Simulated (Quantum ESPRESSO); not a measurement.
**Carriers in Zn4Se3S (ordered alloy, x = 0.75, cubic ordering, run in its primitive cell, cell built by hand)**

How do electrons and holes move in Zn4Se3S (ordered alloy, x = 0.75, cubic ordering, run in its primitive cell, cell built by hand)? Find the band edges, their curvature and the transport coefficients against doping.

Program: Quantum ESPRESSO 7.5. Level of theory: DFT PBEsol, scalar-relativistic, plane waves, GBRV ultrasoft pseudopotentials. Results are calculated unless marked as measured.

The structure was built from a prototype and need not be the compound's stable phase.

### 1. The starting structure

The structure is cubic, space group P-43m (No. 215). Conventional cell: a = 5.604 Å, b = 5.604 Å, c = 5.604 Å, α = 90.00°, β = 90.00°, γ = 90.00°. Se has 4 Zn at 2.43 Å nearest. Nearest to S lie 4 Zn at 2.43 Å. Zn has 3 Se at 2.43 Å and 1 S at 2.43 Å nearest. Farther neighbours and most contacts between anions are not listed.

### 2. A first look on a coarse mesh

A coarse mesh with broad smearing shows cheaply whether there is a gap and how far the cell is from rest. The later settings follow from it.

File probe.in:

```
 &control
    calculation='scf',
    prefix='x',
    outdir='./tmp',
    pseudo_dir='./pseudo',
    tprnfor=.true.,
    tstress=.true.,
    verbosity='high',
 /
 &system
    ibrav=0,
    nat=8,
    ntyp=3,
    ecutwfc=45.0,
    ecutrho=270.0,
    occupations='smearing',
    smearing='gaussian',
    degauss=0.01,
 /
 &electrons
    conv_thr=1.0d-07,
    mixing_beta=0.7,
    electron_maxstep=100,
 /
ATOMIC_SPECIES
 Se     78.9710  Se.upf
 S      32.0600  S.upf
 Zn     65.3800  Zn.upf
CELL_PARAMETERS angstrom
     5.603500000    0.000000000    0.000000000
     0.000000000    5.603500000    0.000000000
     0.000000000    0.000000000    5.603500000
ATOMIC_POSITIONS crystal
 Se     0.000000000   0.000000000   0.500000000
 Se     0.000000000   0.500000000   0.000000000
 Se     0.500000000   0.000000000   0.000000000
 S      0.500000000   0.500000000   0.500000000
 Zn     0.250000000   0.250000000   0.750000000
 Zn     0.250000000   0.750000000   0.250000000
 Zn     0.750000000   0.250000000   0.250000000
 Zn     0.750000000   0.750000000   0.750000000
K_POINTS automatic
 4 4 4 0 0 0
```

Command:

```bash
$ OMP_NUM_THREADS=1 mpirun -n 4 pw.x -nk 4 -in probe.in > probe.out
```

Log:

```text
Program PWSCF v.7.5

     This program is part of the open-source Quantum ESPRESSO suite
     for quantum simulation of materials; please cite
         "P. Giannozzi et al., J. Phys.:Condens. Matter 21 395502 (2009);
         "P. Giannozzi et al., J. Phys.:Condens. Matter 29 465901 (2017);
         "P. Giannozzi et al., J. Chem. Phys. 152 154105 (2020);
     in publications or presentations arising from this work. More details at

     Message from routine setup:
     using ibrav=0 with symmetry is DISCOURAGED, use correct ibrav instead

     G-vector sticks info
     --------------------
     sticks:   dense  smooth     PW     G-vecs:    dense   smooth      PW
     Sum        2409    1605    473                88951    48489    7521

     Using Slab Decomposition

     bravais-lattice index     =            0
     lattice parameter (alat)  =      10.5891  a.u.
     unit-cell volume          =    1187.3390 (a.u.)^3
     number of atoms/cell      =            8
     number of atomic types    =            3
     number of electrons       =       104.00
     number of Kohn-Sham states=           62
     kinetic-energy cutoff     =      45.0000  Ry
     charge density cutoff     =     270.0000  Ry
     scf convergence threshold =      1.0E-07
     mixing beta               =       0.7000
     number of iterations used =            8  plain     mixing
     Exchange-correlation= SLA  PW   PSX  PSC
                           (   1   4  10   8   0   0   0)

     celldm(1)=  10.589080  celldm(2)=   0.000000  celldm(3)=   0.000000
     celldm(4)=   0.000000  celldm(5)=   0.000000  celldm(6)=   0.000000

     crystal axes: (cart. coord. in units of alat)
               a(1) = (   1.000000   0.000000   0.000000 )
               a(2) = (   0.000000   1.000000   0.000000 )
               a(3) = (   0.000000   0.000000   1.000000 )

     reciprocal axes: (cart. coord. in units 2 pi/alat)
               b(1) = (  1.000000  0.000000  0.000000 )
               b(2) = (  0.000000  1.000000  0.000000 )
               b(3) = (  0.000000  0.000000  1.000000 )

     PseudoPot. # 1 for Se read from file:
     ./pseudo/Se.upf
     Pseudo is Ultrasoft + core correction, Zval =  6.0
     Using radial grid of  877 points,  6 beta functions with:
                l(1) =   0
                l(2) =   0
                l(3) =   1
                l(4) =   1
                l(5) =   2
                l(6) =   2
     Q(r) pseudized with  8 coefficients,  rinner =    1.300   1.300   1.300
                                                       1.300   1.300

     PseudoPot. # 2 for S  read from file:
     ./pseudo/S.upf
     Pseudo is Ultrasoft + core correction, Zval =  6.0
     Using radial grid of  907 points,  6 beta functions with:
                l(1) =   0
                l(2) =   0
                l(3) =   1
                l(4) =   1
                l(5) =   2
                l(6) =   2
     Q(r) pseudized with  8 coefficients,  rinner =    1.300   1.300   1.300
                                                       1.300   1.300

     PseudoPot. # 3 for Zn read from file:
     ./pseudo/Zn.upf
     Pseudo is Ultrasoft, Zval = 20.0
     Using radial grid of  943 points,  6 beta functions with:
                l(1) =   0
                l(2) =   0
                l(3) =   1
                l(4) =   1
                l(5) =   2
                l(6) =   2
     Q(r) pseudized with  8 coefficients,  rinner =    1.100   1.100   1.100
                                                       1.100   1.100

     atomic species   valence    mass     pseudopotential
     Se                6.00    78.97100     Se( 1.00)
     S                 6.00    32.06000     S ( 1.00)
     Zn               20.00    65.38000     Zn( 1.00)

     24 Sym. Ops. (no inversion) found

                                    s                        frac. trans.

      isym =  1     identity

 cryst.   s( 1) = (     1          0          0      )
                  (     0          1          0      )
                  (     0          0          1      )

 cart.    s( 1) = (  1.0000000  0.0000000  0.0000000 )
                  (  0.0000000  1.0000000  0.0000000 )
                  (  0.0000000  0.0000000  1.0000000 )

      isym =  2     180 deg rotation - cart. axis [0,0,1]

 cryst.   s( 2) = (    -1          0          0      )
                  (     0         -1          0      )
                  (     0          0          1      )

 cart.    s( 2) = ( -1.0000000  0.0000000  0.0000000 )
                  (  0.0000000 -1.0000000  0.0000000 )
                  (  0.0000000  0.0000000  1.0000000 )

      isym =  3     180 deg rotation - cart. axis [0,1,0]

 cryst.   s( 3) = (    -1          0          0      )
                  (     0          1          0      )
                  (     0          0         -1      )

 cart.    s( 3) = ( -1.0000000  0.0000000  0.0000000 )
                  (  0.0000000  1.0000000  0.0000000 )
                  (  0.0000000  0.0000000 -1.0000000 )

      isym =  4     180 deg rotation - cart. axis [1,0,0]

 cryst.   s( 4) = (     1          0          0      )
                  (     0         -1          0      )
                  (     0          0         -1      )

 cart.    s( 4) = (  1.0000000  0.0000000  0.0000000 )
                  (  0.0000000 -1.0000000  0.0000000 )
                  (  0.0000000  0.0000000 -1.0000000 )

      isym =  5     120 deg rotation - cart. axis [-1,-1,-1]

 cryst.   s( 5) = (     0          0          1      )
[...]
cart.    s( 5) = (  0.0000000  1.0000000  0.0000000 )
[...]
isym =  6     120 deg rotation - cart. axis [-1,1,1]

 cryst.   s( 6) = (     0          0         -1      )
[...]
cart.    s( 6) = (  0.0000000 -1.0000000  0.0000000 )
[...]
isym =  7     120 deg rotation - cart. axis [1,1,-1]

 cryst.   s( 7) = (     0          0         -1      )
[...]
cart.    s( 7) = (  0.0000000  1.0000000  0.0000000 )
[...]
isym =  8     120 deg rotation - cart. axis [1,-1,1]

 cryst.   s( 8) = (     0          0          1      )
[...]
cart.    s( 8) = (  0.0000000 -1.0000000  0.0000000 )
[...]
isym =  9     120 deg rotation - cart. axis [1,1,1]

 cryst.   s( 9) = (     0          1          0      )
[...]
cart.    s( 9) = (  0.0000000  0.0000000  1.0000000 )
[...]
isym = 10     120 deg rotation - cart. axis [-1,1,-1]

[...]
11.2112  11.2411  12.2122  12.3722  12.9938  13.0761

     occupation numbers
[...]
0.0000   0.0000   0.0000   0.0000   0.0000   0.0000

          k = 0.0000-0.5000-0.5000 (  6088 PWs)   bands (ev):

  -118.5168-118.5168-118.5168-118.5168 -72.8500 -72.8500 -72.8500 -72.8500
[...]
12.5251  12.5251  12.6649  12.7953  12.9406  13.1981

     occupation numbers
[...]
0.0000   0.0000   0.0000   0.0000   0.0000   0.0000

          k = 0.2500 0.2500 0.2500 (  6052 PWs)   bands (ev):

  -118.5167-118.5167-118.5167-118.5167 -72.8500 -72.8500 -72.8499 -72.8499
[...]
11.7446  11.9919  11.9919  12.8272  12.8272  12.8941

     occupation numbers
[...]
0.0000   0.0000   0.0000   0.0000   0.0000   0.0000

          k = 0.2500 0.2500-0.5000 (  6022 PWs)   bands (ev):

  -118.5167-118.5167-118.5167-118.5167 -72.8500 -72.8500 -72.8499 -72.8499
[...]
11.7606  11.9189  12.0624  12.1579  13.3781  13.4517

     occupation numbers
[...]
0.0000   0.0000   0.0000   0.0000   0.0000   0.0000

          k = 0.2500-0.5000-0.5000 (  6032 PWs)   bands (ev):

  -118.5167-118.5167-118.5167-118.5167 -72.8500 -72.8500 -72.8500 -72.8498
[...]
12.3582  12.3591  12.3593  12.4446  13.0944  13.0954

     occupation numbers
[...]
0.0000   0.0000   0.0000   0.0000   0.0000   0.0000

          k =-0.5000-0.5000-0.5000 (  6008 PWs)   bands (ev):

  -118.5167-118.5167-118.5167-118.5167 -72.8500 -72.8500 -72.8500 -72.8497
[...]
5.5087   5.5149   5.5149   5.5149   8.8155   8.9832   8.9832   8.9832
    12.7012  12.7014  12.7020  12.7742  12.7748  12.7821

     occupation numbers
     1.0000   1.0000   1.0000   1.0000   1.0000   1.0000   1.0000   1.0000
     1.0000   1.0000   1.0000   1.0000   1.0000   1.0000   1.0000   1.0000
     1.0000   1.0000   1.0000   1.0000   1.0000   1.0000   1.0000   1.0000
     1.0000   1.0000   1.0000   1.0000   1.0000   1.0000   1.0000   1.0000
     1.0000   1.0000   1.0000   1.0000   1.0000   1.0000   1.0000   1.0000
     1.0000   1.0000   1.0000   1.0000   1.0000   1.0000   1.0000   1.0000
     1.0000   1.0000   1.0000   1.0000   0.0000   0.0000   0.0000   0.0000
     0.0000   0.0000   0.0000   0.0000   0.0000   0.0000

     the Fermi energy is     6.9359 ev

!    total energy              =   -1999.29058869 Ry
     estimated scf accuracy    <       0.00000005 Ry
     smearing contrib. (-TS)   =      -0.00000000 Ry
     internal energy E=F+TS    =   -1999.29058869 Ry

     The total energy is F=E-TS. E is the sum of the following terms:
     one-electron contribution =   -1865.33578676 Ry
     hartree contribution      =     957.50456433 Ry
     xc contribution           =    -263.63884665 Ry
     ewald contribution        =    -827.82051960 Ry

     convergence has been achieved in   7 iterations

     Forces acting on atoms (cartesian axes, Ry/au):

     atom    1 type  1   force =     0.00000000    0.00000000    0.00000000
     atom    2 type  1   force =     0.00000000    0.00000000    0.00000000
     atom    3 type  1   force =     0.00000000    0.00000000    0.00000000
     atom    4 type  2   force =     0.00000000    0.00000000    0.00000000
     atom    5 type  3   force =     0.01236879    0.01236879   -0.01236879
     atom    6 type  3   force =     0.01236879   -0.01236879    0.01236879
     atom    7 type  3   force =    -0.01236879    0.01236879    0.01236879
     atom    8 type  3   force =    -0.01236879   -0.01236879   -0.01236879
     The non-local contrib.  to forces
     atom    1 type  1   force =     0.00000000    0.00000000    0.00000000
     atom    2 type  1   force =     0.00000000    0.00000000    0.00000000
     atom    3 type  1   force =     0.00000000    0.00000000    0.00000000
     atom    4 type  2   force =     0.00000000    0.00000000    0.00000000
     atom    5 type  3   force =     0.01715735    0.01715735   -0.01715735
     atom    6 type  3   force =     0.01715735   -0.01715735    0.01715735
     atom    7 type  3   force =    -0.01715735    0.01715735    0.01715735
     atom    8 type  3   force =    -0.01715735   -0.01715735   -0.01715735
     The ionic contribution  to forces
[...]
The local contribution  to forces
[...]
The core correction contribution to forces
[...]
The Hubbard contrib.    to forces
[...]
The SCF correction term to forces
     atom    1 type  1   force =     0.00000000   -0.00000000   -0.00000000
     atom    2 type  1   force =     0.00000000   -0.00000000    0.00000000
     atom    3 type  1   force =     0.00000000    0.00000000    0.00000000
     atom    4 type  2   force =     0.00000000    0.00000000   -0.00000000
     atom    5 type  3   force =    -0.00010536   -0.00010536    0.00010536
     atom    6 type  3   force =    -0.00010536    0.00010536   -0.00010536
     atom    7 type  3   force =     0.00010536   -0.00010536   -0.00010536
     atom    8 type  3   force =     0.00010536    0.00010536    0.00010536

     Total force =     0.042847     Total SCF correction =     0.000365

     Computing stress (Cartesian axis) and pressure

          total   stress  (Ry/bohr**3)                   (kbar)     P=      -14.88
  -0.00010113   0.00000000   0.00000000          -14.88        0.00        0.00
   0.00000000  -0.00010113   0.00000000            0.00      -14.88        0.00
   0.00000000   0.00000000  -0.00010113            0.00        0.00      -14.88

     kinetic stress (kbar)  15519.98      0.00      0.00
                                0.00  15519.98      0.00
                                0.00      0.00  15519.98

     local   stress (kbar) -14472.19     -0.00      0.00
                               -0.00 -14472.19     -0.00
                                0.00     -0.00 -14472.19

     nonloc. stress (kbar)   1197.02      0.00      0.00
                                0.00   1197.02      0.00
                                0.00      0.00   1197.02

     hartree stress (kbar)  39543.27      0.00      0.00
                                0.00  39543.27      0.00
                                0.00      0.00  39543.27

     exc-cor stress (kbar)   2178.29      0.00      0.00
                                0.00   2178.29      0.00
                                0.00      0.00   2178.29

     corecor stress (kbar)  -9793.71      0.00      0.00
                                0.00  -9793.71     -0.00
                                0.00     -0.00  -9793.71

     ewald   stress (kbar) -34187.54     -0.00     -0.00
                               -0.00 -34187.54     -0.00
                               -0.00     -0.00 -34187.54

     hubbard stress (kbar)      0.00      0.00      0.00
                                0.00      0.00      0.00
                                0.00      0.00      0.00

     DFT-D   stress (kbar)      0.00      0.00      0.00
[...]
XDM     stress (kbar)      0.00      0.00      0.00
[...]
dft-nl  stress (kbar)      0.00      0.00      0.00
                                0.00      0.00      0.00
                                0.00      0.00      0.00

     TS-vdW  stress (kbar)      0.00      0.00      0.00
                                0.00      0.00      0.00
                                0.00      0.00      0.00

     MDB     stress (kbar)      0.00      0.00      0.00
                                0.00      0.00      0.00
                                0.00      0.00      0.00

     3D-RISM stress (kbar)      0.00      0.00      0.00
                                0.00      0.00      0.00
                                0.00      0.00      0.00

     Writing all to output data dir ./tmp/x.save/ :
     XML data file, charge density, pseudopotentials, collected wavefunctions

   JOB DONE.
```

It took 33 s on 4 MPI ranks of Arm Neoverse V1, shared host; peak memory 0.2 GiB.

This step gave:

| Item | Value |
| --- | --- |
| free energy | -27201.7342 eV |
| energy per atom | -3400.2168 eV |
| volume per atom | 21.99 Å³ |
| pressure | -1.488 GPa |
| gap on the ground-state mesh | 1.355 eV |

Force by atom:

| atom | x (eV/Å) | y (eV/Å) | z (eV/Å) | size |
| --- | --- | --- | --- | --- |
| Se1 | 0.000 | 0.000 | 0.000 | 0.000 |
| Se2 | 0.000 | 0.000 | 0.000 | 0.000 |
| Se3 | 0.000 | 0.000 | 0.000 | 0.000 |
| S4 | 0.000 | 0.000 | 0.000 | 0.000 |
| Zn5 | 0.318 | 0.318 | -0.318 | 0.551 |
| Zn6 | 0.318 | -0.318 | 0.318 | 0.551 |
| Zn7 | -0.318 | 0.318 | 0.318 | 0.551 |
| Zn8 | -0.318 | -0.318 | -0.318 | 0.551 |

The cell starts stretched (-1.5 GPa), and the mesh shows a gap of 1.35 eV.

[end of part 1 of 7]

[Launcher and loader lines and one remark on files are left out of these logs.]

[Logs are printed without paths, hosts, clocks, repeated set-up lines and the standing remarks that a program may print on its own settings, such as how far it seeks lower states.]

[Hosts, paths, dates, database ids (printed as entryN), source tags and the programs' standing remarks are cut or masked in the printed files.]
